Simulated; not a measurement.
# Structural relaxation of random alloy of the wurtzite AlN-BN line, x = 0.2778 (72 atoms), part 2 of 2

Wanted: the relaxed structure of random alloy of the wurtzite AlN-BN line, x = 0.2778 (72 atoms) and its electronic structure.

Kohn-Sham DFT, PBE, PAW (set soft_2), plane waves.

The cell: 10 B, 36 N and 26 Al. The host structure and its lattice constant were typed by rule, without a check against the phase diagram.

So far. Step 6 (K-mesh 3×3×3): Forces differ from those of the single point at the relaxed geometry by 1.4 meV/Å r.m.s.; the energy by -0.34 meV/atom. It took 2.7 min and 9 cycles; the reference's time can't be set against it, since the two runs asked for unlike analyses. Step 7 (Coarser k-mesh (Γ alone)): Forces differ from those of the single point at the relaxed geometry by 72 meV/Å r.m.s.; the energy by +47 meV/atom, the pressure by +0.12 GPa and the gap by -0.070 eV.

### 8. Functional HSE06

HSE06 mixes in a quarter of exact exchange at short range, which counters self-interaction, at a higher cost.

This step: Kohn-Sham DFT, HSE06, PAW (set soft_2), plane waves.

input.yaml reads:

```yaml
crystal:
  lattice:
    - [9.00874, 0.02065, -0.04014]
    - [-4.48649, 7.85824, 0.03775]
    - [-0.04323, 0.02199, 9.53492]
  atoms:
    [... the 72 atom lines of step 5 ...]
kpoints:
  mp_grid: { grid: [1, 1, 1] }
hamiltonian:
  xc: hse06
scf:
  occupations: { method: fermi_dirac, width: 0.025 }
output:
  forces: true
  stress: true
  populations: true
  dos:
    method: { smearing: { sigma: 0.08 } }
    de: 0.05
    projected: { site_lists: { Al: [Al], B: [B], "N": ["N"] } }
  eigenvalues: true
```

Run with:

```
dft run input.yaml --threads 4 --pin off --max-ram 8192MiB --backend cpu --events-out ev --progress --plain --runs-dir out
```

It took 74 s on 4 threads of Arm Neoverse V1, shared host; peak memory 1.6 GiB.

The program notes that the exchange threshold is loose for the stress and the SCF threshold is loose for the stress.

Geometry and reference: those of the coarser k-mesh.

Forces differ from the reference by 53 meV/Å r.m.s., 74 % of their size; the pressure by -5.9 GPa and the gap by +1.3 eV. It took 12 times the reference's time (shared host, so rough).

Numbers from this run:

| Quantity | Value |
| --- | --- |
| free energy | -29447.4427 eV |
| free energy per atom | -408.9923 eV/atom |
| SCF cycles | 16 |
| pressure | -5.785 GPa |
| r.m.s. force component | 0.101 eV/Å |
| longest force | 0.4256 eV/Å |
| Fermi energy | 10.06 eV |
| gap (highest filled to lowest empty level) | 4.657 eV |
| spilling of the projection | 0.007832 |

Length of the force by element and coordination:

```tsv
element	coordination	atoms	mean length of the force (eV/Å)	spread	least	most
Al	all	26	0.142	0.042	0.0441	0.212
B	all	10	0.188	0.101	0.0811	0.426
B	3	3	0.317	0.0771	0.254	0.426
B	4	7	0.133	0.0416	0.0811	0.206
N	all	36	0.163	0.077	0.0209	0.402
N	3	3	0.32	0.0676	0.236	0.402
N	4	33	0.149	0.0602	0.0209	0.276
```

Löwdin charges by element and coordination (they lack the spilled electrons, 0.031 e an atom on average):

```tsv
element	coordination	atoms	mean charge (e)	spread	least	most
Al	all	26	1.17	0.0206	1.13	1.21
B	all	10	0.383	0.0351	0.348	0.456
B	3	3	0.430	0.0254	0.395	0.456
B	4	7	0.362	0.011	0.348	0.381
N	all	36	-0.885	0.172	-1.12	-0.48
N	3	3	-0.655	0.148	-0.843	-0.48
N	4	33	-0.906	0.159	-1.12	-0.538
```

States in the cell by windows of 1 eV, zero at the Fermi level; the larger projections on atomic orbitals stand beside the total:

```tsv
from (eV)	to (eV)	total	N p	Al p	B p	Al s	N s
-10	-9	25.0	15.5	2.7	2.8	1.9	0.9
-9	-8	33.6	22.0	4.4	1.9	3.4	1.3
-8	-7	22.6	15.7	1.9	1.4	1.9	1.3
-7	-6	22.1	16.3	2.1	2.3	0.7	0.4
-6	-5	35.7	28.4	3.7	2.3	0.5	0.3
-5	-4	40.2	34.4	3.5	1.1	0.3	0.2
-4	-3	20.5	18.5	1.0	0.5	0.1	0.1
-3	-2	4.0	3.6	0.1	0.1	0.0	0.1
-2	2	0.0	0.0	0.0	0.0	0.0	0.0
2	3	10.3	0.9	3.3	2.2	0.9	1.4
3	4	17.6	1.6	7.8	1.8	1.0	2.9
4	5	20.2	2.0	8.7	1.9	1.6	3.2
```

Between -22 and -10 eV lie 84 more states.

The levels nearest the highest filled one (over half full), pooled over k-points and spins:

```tsv
level less the highest filled one (eV)	occupation
-1.23	2
-1.20	2
-0.993	2
-0.877	2
-0.312	2
0	2
4.66	0
4.70	0
4.99	0
5.11	0
5.21	0
5.38	0
```

### 9. Functional r2SCAN (500 eV)

The meta-GGA r2SCAN uses the kinetic energy density as well as the density and its gradient. Besides, the cutoff goes from 420 to 500 eV.

This step: Kohn-Sham DFT, r2SCAN, PAW (set soft_2), plane waves.

Changes to input.yaml since step 8:

```diff
@@ -8,5 +8,5 @@
 kpoints:
-  mp_grid: { grid: [1, 1, 1] }
+  mp_grid: { grid: [2, 2, 2] }
 hamiltonian:
-  xc: hse06
+  xc: r2scan
 scf:
```

Run time: 87 s. Hardware: 4 threads; peak memory 5.5 GiB; 5.7 min of CPU time.

Geometry and reference: those of the single point at the relaxed geometry.

Forces differ from those of the single point at the relaxed geometry by 81 meV/Å r.m.s.; the pressure by -4.6 GPa and the gap by +0.52 eV. It took 87 s and 8 cycles; the reference's time can't be set against it, since the two runs asked for unlike analyses.

### 10. Functional PBEsol

PBEsol restores the gradient expansion of exchange for slowly varying densities and usually gives shorter bonds in solids than PBE.

This step: Kohn-Sham DFT, PBEsol, PAW (set soft_2), plane waves.

Changes to input.yaml since step 9:

```diff
@@ -10,3 +10,3 @@
 hamiltonian:
-  xc: r2scan
+  xc: pbesol
 scf:
```

Run time: 50 s. Hardware: 4 threads; peak memory 3.3 GiB; 3.3 min of CPU time.

Geometry and reference: those of the single point at the relaxed geometry.

Forces differ from those of the single point at the relaxed geometry by 21 meV/Å r.m.s.; the pressure by -3.8 GPa and the gap by -0.048 eV.

### 11. Cost against change

Each row is set against the single point at the relaxed geometry (Kohn-Sham DFT, PBE, PAW (set soft_2), plane waves; r.m.s. force component 0.00273 eV/Å). Energies are set beside the reference only for runs with its functional, potentials and electron count. Times are for 4 threads of Arm Neoverse V1, shared host. The reference's time includes grids, which some other runs skip.

```tsv
run	Δ force, r.m.s. (meV/Å)	Δ energy (meV/atom)	Δ pressure (GPa)	Δ gap (eV)	cycles	time	host memory (GiB)
reference	-	-	-	-	9	52 s	3.3
k-mesh 3×3×3	1.35	-0.342	0.0065	0.001	9	2.7 min	3.7
coarser k-mesh (Γ alone)	71.8	47.3	0.122	-0.0701	9	6.1 s	0.78
functional r2SCAN (500 eV)	81.1	-	-4.63	0.524	8	87 s	5.5
functional PBEsol	21.1	-	-3.81	-0.0477	8	50 s	3.3
```

### 12. What came out

```json
{
 "energy change in the relaxation": "-214.3 meV/atom",
 "r.m.s. displacement": "0.212 Å",
 "largest displacement": "0.581 Å",
 "free energy per atom": "-408.8650 eV/atom",
 "density": "3.228 g/cm³",
 "pressure": "0.002392 GPa",
 "r.m.s. force component": "0.00273 eV/Å",
 "gap (highest filled to lowest empty level)": "3.421 eV",
 "wall time of the 8 DFT runs": "14 min"
}
```

Relaxation lowers the energy by 214 meV/atom and moves atoms by 0.21 Å r.m.s.; the r.m.s. force component goes from 1.6 to 0.0027 eV/Å. Displacements are taken in the final cell, so they leave out its strain. By the final cutoffs 3 of 143 bonded pairs parted and 1 joined. The cell grew by 2.3 % in volume. First to last step the energy falls by 15.427 eV, across changes of basis; the largest move, 0.58 Å, is that of B33. The N-B bonds change most in mean length: from 1.816 Å (spread 0.028) to 1.629 Å (spread 0.085), and their number from 39 to 37. Counting bonds as in the table, all Al atoms have 4, 70 % of B atoms have 4 and 92 % of N atoms have 4 bonded neighbours. The highest filled and lowest empty levels differ by 3.42 eV (on the run's k-points); a semilocal functional tends to put such gaps too low.

Among the changes of functional, dispersion, potentials or spin set against this reference, functional r2SCAN (500 eV) moves the forces most, by 81 meV/Å r.m.s.

[Logs are printed without paths, hosts, clocks, repeated set-up lines and the standing remarks that a program may print on its own settings, such as how far it seeks lower states.]

[Hosts, paths, dates, database ids (printed as entryN), source tags and the programs' standing remarks are cut or masked in the printed files.]
